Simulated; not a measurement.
# ZrSe2/ZrSe2 (1T multilayer): a band-gap study from LDA to G0W0 at the band limit, part 2 of 2

Wanted: the gap of ZrSe2/ZrSe2 (1T multilayer) by functionals, hybrids and G0W0, carried to the basis limit, with what remains uncertain.

Density functionals, hybrids, G0W0, plane waves, PAW. Known limits of the many-body steps: not at the basis limit; coarse mesh for a sheet; no spin-orbit coupling.

So far. Step 4 (LDA+SOC): The gap by band count is 0.02 eV. The coupling has all but closed it or inverted the bands, so the difference from LDA may be no measure of the shift. Step 5 (HSE06): The gap stands +0.71 eV against LDA.

In doubt: masses and optical values from hybrid runs of this build are listed as unsure (step 8), which bears on the screening that GW takes from such a start.

## (6) G0W0, 6×6×1 mesh, 242 empty bands, screening to 36 eV, PAW set soft_1 files

G0W0 replaces the xc potential by the self-energy, built once from these orbitals. Only a window of levels is corrected, while the sums run over the empty bands that the input names. This step takes PAW set soft_1 files.

This step: G0W0 on LDA, plane waves, PAW; PAW set soft_1.

input.yaml

```yaml
crystal:
  lattice:
    - [3.7126241146, 0.0, 0.0]
    - [-1.8563120573, 3.2152267979, 0.0]
    - [0.0, 0.0, 41.4]
  atoms:
    - { symbol: Zr, position: [0.0, 0.0, 0.4281342289] }
    - { symbol: Se, position: [0.3333333333, 0.6666666667, 0.4661160946] }
    - { symbol: Se, position: [0.6666666667, 0.3333333333, 0.39033827] }
    - { symbol: Zr, position: [0.0, 0.0, 0.5718657711] }
    - { symbol: Se, position: [0.3333333333, 0.6666666667, 0.60966173] }
    - { symbol: Se, position: [0.6666666667, 0.3333333333, 0.5338839054] }
  periodic: [true, true, false]
kpoints:
  mp_grid: { grid: [6, 6, 1] }
hamiltonian:
  xc: lda
  pseudopotentials: { kind: paw, paw: { folder: soft_1 }, xc_functional: pbe }
scf:
  occupations: { method: fixed }
gw:
  n_empty_bands: 242
  ecut_chi: 36
  qp_bands: [v2, c2]
  qp_kpoints: band_edges
  screening: { model: contour_deformation }
```

The run is started by

```console
> dft run input.yaml --threads 4 --pin off --max-ram 17510MiB --backend cpu --events-out ev --progress --plain --runs-dir out
```

Numbers of over 12 decimals in the logs are rounded to 6 here.

What it wrote:

```text
[...]
Crystal: 6 atoms, lattice volume = 494.189 Å³
Basis set: ecut = 420 eV, 9715 PW (Γ)
Bands: 53, of which v1, the nominal top of the filled ones, is band 44 counted from 1 (43 counted from 0)
Symmetry: 12 space group operations
[...]
k-points: 7 of 36
[...]
2    45     -5.2662   -10.1229    -4.0115   -14.9794  0.7057    -4.3601    -4.4212  root
     2    46     -5.1550   -10.3628    -3.9797   -15.1996  0.7045    -4.2307    -4.2979  root
     3    43     -6.9232   -17.1149     2.1790   -15.0959  0.6956    -6.7649    -6.7632  root
     3    44     -6.6707   -17.6149     2.1875   -15.6031  0.7051    -6.4965    -6.4950  root
     3    45     -5.4694   -10.2932    -3.7990   -14.9181  0.7073    -4.5895    -4.6435  root
     3    46     -5.3368   -10.5773    -3.7837   -15.2036  0.7061    -4.4312    -4.4941  root
[key lines of the parts left out:]
SCF converged after 10 iterations
Free energy (F): -29695.903028 eV
Fermi energy:    -5.637705 eV
```

Run time: 92 s. Hardware: 4 threads of Arm Neoverse V2, shared host; peak memory 2.1 GiB.

This step gave:

```
bands summed                                 : 286
plane waves in the screening matrix          : 227
G0W0 gap on the mesh                         : 0.6804 eV
k of the valence top                         : 0, 0, 0
k of the conduction bottom                   : 0, -0.5, 0
starting gap on the mesh                     : 0.1683 eV
least direct G0W0 gap on the computed points : 1.612 eV
```

The gap on the mesh goes from 0.17 eV to 0.68 eV, a correction of +0.51 eV. Between the two edge states, bare exchange in place of the xc potential would open the gap by 6.01 eV, and correlation takes back 5.50 eV.

## (7) G0W0, 6×6×1 mesh, 588 empty bands, screening to 65 eV, PAW set soft_1 files

Another rung: the empty bands reach about as high as the screening cutoff, so the two stay in balance.

Edit input.yaml of step 6 so:

```diff
@@ -20,5 +20,6 @@
   occupations: { method: fixed }
+  convergence: { dr2_threshold: 1.0e-10 }
 gw:
-  n_empty_bands: 242
-  ecut_chi: 36
+  n_empty_bands: 588
+  ecut_chi: 65.0
   qp_bands: [v2, c2]
```

What it wrote:

```text
[...]
Crystal: 6 atoms, lattice volume = 494.189 Å³
Basis set: ecut = 420 eV, 9715 PW (Γ)
Bands: 53, of which v1, the nominal top of the filled ones, is band 44 counted from 1 (43 counted from 0)
Symmetry: 12 space group operations
[...]
k-points: 7 of 36
[...]
SCF iter   1: F=—  HF=-29697.029721 eV  |F-HF|=—  |Δ(HF+E_count)|=         —  Δρ=2.09e-2  dr2=3.23e0  ethr=3.10e-3  ⟨swp⟩=6.9  Hψ=1393  notcnv=0  defer=46
[...]
SCF iter  12: F=-29695.903028 eV  HF=-29695.903028 eV  |F-HF|=1.09e-11  |Δ(HF+E_count)|=  3.42e-10  Δρ=1.18e-7  dr2=5.52e-11  ethr=1.00e-12  ⟨swp⟩=20.6  Hψ=2109  notcnv=0
SCF 1 converged in 12 iterations: F = -29695.903028 eV  dr2 = 5.52e-11
[...]
G₀W₀ screening: q 1/7
[... further progress lines ...]
SCF converged after 12 iterations
Free energy (F): -29695.903028 eV
[...]
Internal energy: -29695.903028 eV  (E = F + TS)
E sigma→0 (E₀):  -29695.903028 eV
Fermi energy:    -5.637614 eV
[...]
--- Band table (eV; the first three rows and the last of 7) ---
  k-point 0: bands = [... 40 lower, -5.7851, -5.7851, -5.6376, -5.6376, -4.6839, -4.6839, -4.6611, -4.6611, ... 5 higher]
  k-point 1: bands = [... 40 lower, -6.7750, -6.5323, -6.3597, -6.1213, -4.7424, -4.7242, -3.8699, -3.8406, ... 5 higher]
  k-point 2: bands = [... 40 lower, -7.3193, -6.9492, -6.7313, -6.6584, -5.2661, -5.1549, -3.2713, -3.1991, ... 5 higher]
  k-point 6: bands = [... 40 lower, -8.0486, -7.8453, -7.8453, -7.5994, -3.8718, -3.8365, -3.4482, -3.4482, ... 5 higher]
[...]
0    43     -5.6376   -17.5815     1.3944   -16.1940  0.7094    -5.6306    -5.6306  root
     0    44     -5.6376   -17.5815     1.3944   -16.1940  0.7094    -5.6306    -5.6306  root
     0    45     -4.6839   -10.6518    -4.8607   -16.2560  0.6902    -3.8947    -3.9404  root
     0    46     -4.6839   -10.6518    -4.8607   -16.2560  0.6902    -3.8947    -3.9404  root
     1    43     -6.3597   -16.8428     1.1421   -15.7387  0.7003    -6.3217    -6.3216  root
     1    44     -6.1213   -17.0366     1.5928   -15.4171  0.7010    -6.1481    -6.1480  root
     1    45     -4.7424   -10.4084    -4.6207   -15.7128  0.6918    -4.0218    -4.0586  root
     1    46     -4.7242   -10.5348    -4.5737   -15.7972  0.6930    -3.9980    -4.0355  root
     2    43     -6.7313   -17.2948     1.6747   -15.5655  0.6960    -6.7862    -6.7859  root
     2    44     -6.6584   -17.2272     1.8277   -15.3448  0.6919    -6.7130    -6.7131  root
     2    45     -5.2661   -10.1229    -4.2306   -14.9794  0.7002    -4.6134    -4.6402  root
     2    46     -5.1549   -10.3628    -4.1991   -15.1996  0.6986    -4.4882    -4.5171  root
     3    43     -6.9231   -17.1149     1.9262   -15.0959  0.6883    -7.0166    -7.0159  root
     3    44     -6.6707   -17.6149     1.9119   -15.6031  0.6982    -6.7710    -6.7706  root
     3    45     -5.4693   -10.2932    -4.0173   -14.9181  0.7016    -4.8378    -4.8617  root
     3    46     -5.3367   -10.5773    -4.0027   -15.2036  0.7002    -4.6861    -4.7131  root
```

The job ended after 7.5 min (4 threads; peak memory 4.8 GiB; 29 min of CPU time).

Numbers from this step:

| Item | Value |
| --- | --- |
| bands summed | 632 |
| plane waves in the screening matrix | 625 |
| q-points in the mesh | 36 |
| G0W0 gap on the mesh | 0.7689 eV |
| k of the valence top | 0, 0, 0 |
| k of the conduction bottom | 0, -0.5, 0 |
| starting gap on the mesh | 0.1683 eV |
| Z at the valence top | 0.7094 |
| Z at the conduction bottom | 0.7016 |
| least direct G0W0 gap on the computed points | 1.690 eV |

Against the run with 6×6×1 mesh, 242 empty bands, screening to 36 eV, PAW set soft_1 files, the gap moves by +0.09 eV.

Limits: finite bands, cutoff and mesh; coarse mesh for a sheet; no spin-orbit coupling. v1 is the top filled band, c1 the lowest empty one. The levels before and after the correction (eV, zero at the valence-band top of each column):

|  | conduction bottom | valence top |
| --- | --- | --- |
| Kohn-Sham | 0.17 | 0.00 |
| G0W0 | 0.77 | 0.00 |

|  | level | occupation | energy (eV) |
| --- | --- | --- | --- |
| Kohn-Sham | Γ v2-v1 | 2 | 0.000 |
| Kohn-Sham | Γ c1-c2 | 0 | 0.954 |
| Kohn-Sham | (0 -0.5 0) v2 | 2 | -1.285 |
| Kohn-Sham | (0 -0.5 0) v1 | 2 | -1.033 |
| Kohn-Sham | (0 -0.5 0) c1 | 0 | 0.168 |
| Kohn-Sham | (0 -0.5 0) c2 | 0 | 0.301 |
| G0W0 | Γ v2-v1 | 2 | 0.000 |
| G0W0 | Γ c1-c2 | 0 | 1.690 |
| G0W0 | (0 -0.5 0) v2 | 2 | -1.385 |
| G0W0 | (0 -0.5 0) v1 | 2 | -1.140 |
| G0W0 | (0 -0.5 0) c1 | 0 | 0.769 |
| G0W0 | (0 -0.5 0) c2 | 0 | 0.918 |

The parts of the quasiparticle energy at the two band edges (eV; QP = start + Σx + Σc − Vxc):

| run | edge | start | Σx | Σc | Vxc | Z | QP |
| --- | --- | --- | --- | --- | --- | --- | --- |
| 286 bands | valence top | -5.64 | -17.58 | 1.70 | -16.19 | 0.72 | -5.32 |
| 286 bands | conduction bottom | -5.47 | -10.29 | -3.80 | -14.92 | 0.71 | -4.64 |
| 632 bands | valence top | -5.64 | -17.58 | 1.39 | -16.19 | 0.71 | -5.63 |
| 632 bands | conduction bottom | -5.47 | -10.29 | -4.02 | -14.92 | 0.70 | -4.86 |

## (8) G0W0@HSE06, 6×6×1 mesh, 273 empty bands, screening to 39 eV, PAW set soft_1 files

One-shot GW remembers its start. Another functional's orbitals and levels show by how much. Bands and cutoff are not those of the step before, so part of the change comes from them.

This step: G0W0 on HSE06, plane waves, PAW; PAW set soft_1.

Edit input.yaml of step 7 so:

```diff
@@ -16,10 +16,9 @@
 hamiltonian:
-  xc: lda
-  pseudopotentials: { kind: paw, paw: { folder: soft_1 }, xc_functional: pbe }
+  xc: hse06
+  pseudopotentials: { kind: paw, paw: { folder: soft_1 } }
 scf:
   occupations: { method: fixed }
-  convergence: { dr2_threshold: 1.0e-10 }
 gw:
-  n_empty_bands: 588
-  ecut_chi: 65.0
+  n_empty_bands: 273
+  ecut_chi: 39
   qp_bands: [v2, c2]
```

What it wrote:

```text
[...]
Crystal: 6 atoms, lattice volume = 494.189 Å³
Basis set: ecut = 420 eV, 9715 PW (Γ)
Bands: 53, of which v1, the nominal top of the filled ones, is band 44 counted from 1 (43 counted from 0)
Symmetry: 12 space group operations
[...]
k-points: 7 of 36
[...]
SCF iter   9: F=-30251.990577 eV  HF=-30251.990582 eV  |F-HF|=4.87e-6  |Δ(HF+E_count)|=   1.67e-6  Δρ=2.37e-5  dr2=4.99e-6  ethr=3.34e-8  ⟨swp⟩=4.3  Hψ=1243  notcnv=0  defer=1
[...]
1    45     -4.2545    -9.9667    -4.0528   -14.5861  0.7502    -3.6777    -3.6879  root
     1    46     -4.2471   -10.0508    -4.0145   -14.6432  0.7513    -3.6587    -3.6692  root
[...]
3    43     -7.3923   -17.2357     2.0732   -15.4004  0.7500    -7.1561    -7.1544  root
     3    44     -7.1515   -17.6574     2.0728   -15.8376  0.7573    -6.9001    -6.8985  root
     3    45     -5.0749    -9.7369    -3.6048   -13.8706  0.7591    -4.5383    -4.5461  root
     3    46     -4.9481    -9.9909    -3.5698   -14.1175  0.7584    -4.3824    -4.3913  root
[key lines of the parts left out:]
Free energy (F): -30263.260631 eV
Fermi energy:    -5.957910 eV
```

Run time: 12 min. Hardware: 4 threads; peak memory 8.7 GiB; 46 min of CPU time.

Numbers from this step:

| Item | Value |
| --- | --- |
| bands summed | 317 |
| plane waves in the screening matrix | 241 |
| G0W0 gap on the mesh | 1.101 eV |
| k of the valence top | 0, 0, 0 |
| k of the conduction bottom | 0, -0.5, 0 |
| starting gap on the mesh | 0.8830 eV |
| least direct G0W0 gap on the computed points | 2.070 eV |

Against the run with 6×6×1 mesh, 588 empty bands, screening to 65 eV, PAW set soft_1 files on LDA, the gap moves by +0.33 eV, while the start moved by +0.71 eV.

## (9) The ladder

Times are wall times on 4 threads of Arm Neoverse V2, shared host, good to a factor of about two. G0W0 rows are gaps on the mesh, lowered by the amount that the mesh misses the start's edges, a rough step that assumes the same correction there.

| level | gap (eV) | least direct gap (eV) | time |
| --- | --- | --- | --- |
| LDA | 0.17 | 0.95 | 7.1 s |
| LDA+SOC | 0.02 | 0.80 | 33 s |
| HSE06 | 0.88 | 1.77 | 2.4 min |
| G0W0@LDA (242 empty bands) | 0.68 | - | 92 s |
| G0W0@LDA (588 empty bands) | 0.77 | - | 7.5 min |
| G0W0@HSE06 (273 empty bands) | 1.10 | - | 12 min |

## (10) Adding up the best estimate

| term | eV | running total (eV) |
| --- | --- | --- |
| G0W0 on the mesh, top rung | 0.769 | 0.769 |
| to the limit, by a line in one over the bands through the two top rungs | +0.073 | 0.842 |
| spin-orbit change, from LDA | −0.153 | 0.689 |

## (11) Results

| Property | Result |
| --- | --- |
| LDA gap | 0.17 eV, indirect |
| HSE06 | 0.88 eV |
| G0W0, top rung on the mesh | 0.77 eV |
| best estimate, G0W0@LDA with spin-orbit change | 0.69 eV |
| GW settings of the top rung | 6×6×1 mesh, 588 empty bands, screening to 65 eV, PAW set soft_1 files |
| known limits | one-shot GW, static lattice; one k mesh, untested; coarse mesh for a sheet |

What this shows: The best estimate for G0W0@LDA is 0.69 eV, indirect by LDA+SOC, against 0.02 eV at the start (both with spin-orbit coupling). The limit rests on the two highest rungs, unchecked by another pair. Among the functionals HSE06 comes nearest: +0.04 eV from the estimate without its spin-orbit term (0.84 eV). All runs took 25 min, 86 % of it in G0W0. The mesh in the plane is coarse for a sheet; gap and any exciton binding can still move on denser ones.

[Paths, hosts, dates, memory and timing lines, banners, echoed tables and standing remarks are left out of the program output.]

[Logs are printed without paths, hosts, clocks, repeated set-up lines and the standing remarks that a program may print on its own settings, such as how far it seeks lower states.]

[Runs of the session that timed out or met a known fault of the program may be left out.]

[Cells called generated may have been cut or substituted from an entry of the Crystallography Open Database or the Materials Project.]

[Hosts, paths, dates, database ids (printed as entryN), source tags and the programs' standing remarks are cut or masked in the printed files.]
